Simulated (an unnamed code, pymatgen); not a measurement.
**What does KAg look like in a diffractometer?**

Space group P4/mmm (no. 123), a = 4.0933 Å, c = 3.9378 Å.

| site | atom | x | y | z |
| --- | --- | --- | --- | --- |
| 1a | Ag | 0 | 0 | 0 |
| 1d | K | 1/2 | 1/2 | 1/2 |

The structure is made up (other elements in a known structure type) and was relaxed with DFT (r2SCAN) in that symmetry; it need not be stable.

Give the powder pattern for X-rays of λ = 0.7749 Å, 2θ from 2° to 45° (the 25 strongest lines; isotropic B of 0.76 Å² (Ag) and 1.21 Å² (K)).

| 2θ (°) | d (Å) | I | hkl |
| --- | --- | --- | --- |
| 10.863 | 4.0933 | 26.7 | 100 |
| 11.293 | 3.9378 | 12.2 | 001 |
| 15.386 | 2.8944 | 52.8 | 110 |
| 15.694 | 2.8378 | 100.0 | 101 |
| 19.126 | 2.3322 | 13.3 | 111 |
| 21.825 | 2.0466 | 18.9 | 200 |
| 22.698 | 1.9689 | 8.4 | 002 |
| 24.439 | 1.8306 | 6.6 | 210 |
| 24.638 | 1.8160 | 6.4 | 201 |
| 25.226 | 1.7743 | 6.0 | 102 |
| 26.996 | 1.6600 | 37.6 | 211 |
| 27.537 | 1.6279 | 17.5 | 112 |
| 31.058 | 1.4472 | 5.7 | 220 |
| 31.693 | 1.4189 | 10.6 | 202 |
| 33.146 | 1.3584 | 2.5 | 221 |
| 33.597 | 1.3406 | 4.7 | 212 |
| 34.834 | 1.2944 | 7.4 | 310 |
| 34.979 | 1.2892 | 7.3 | 301 |
| 36.116 | 1.2499 | 6.4 | 103 |
| 36.732 | 1.2297 | 3.4 | 311 |
| 37.824 | 1.1954 | 1.5 | 113 |
| 38.813 | 1.1661 | 4.8 | 222 |
| 41.610 | 1.0908 | 7.3 | 321 |
| 41.982 | 1.0816 | 7.0 | 312 |
| 42.596 | 1.0667 | 6.6 | 213 |

The strongest lines are 101 at 15.69°, 110 at 15.39° and 211 at 27.00°. These are simulated lines (pymatgen; kinematic powder X-ray diffraction, neutral independent atoms without anomalous dispersion, Lorentz-polarisation factor of an unpolarised beam without monochromator).

Intensity goes as |F|² × multiplicity × Lorentz-polarisation factor, with F = Σ f exp(−B s²) × Σ exp 2πi(hx + ky + lz) over the elements, s = sin θ/λ (f in electrons):

| hkl | s (Å⁻¹) | Ag: f·T × phase sum | K: f·T × phase sum | abs F | m | LP | I |
| --- | --- | --- | --- | --- | --- | --- | --- |
| 101 | 0.176 | 38.69 × (1.00) | 13.90 × (1.00) | 52.6 | 8 | 104.3 | 100.0 |
| 200 | 0.244 | 33.94 × (1.00) | 11.53 × (1.00) | 45.5 | 4 | 52.9 | 18.9 |
| 112 | 0.307 | 29.77 × (1.00) | 9.70 × (1.00) | 39.5 | 8 | 32.5 | 17.5 |

For 101, |F| is 100 % of what all atoms in phase would give; for 112 it is 100 %.

Run times and hardware (KAg), all on 4 threads of Arm Neoverse N1, shared host:

| program | run | level | atoms | k-mesh | cutoff | wall time |
| --- | --- | --- | --- | --- | --- | --- |
| pymatgen | X-ray powder pattern | – | – | – | – | 2.3 s |
| unnamed code | cell relaxation | r2SCAN | 2 | 7×7×5 | 500 eV | 25 s |

[A formula made up here can match a known compound.]
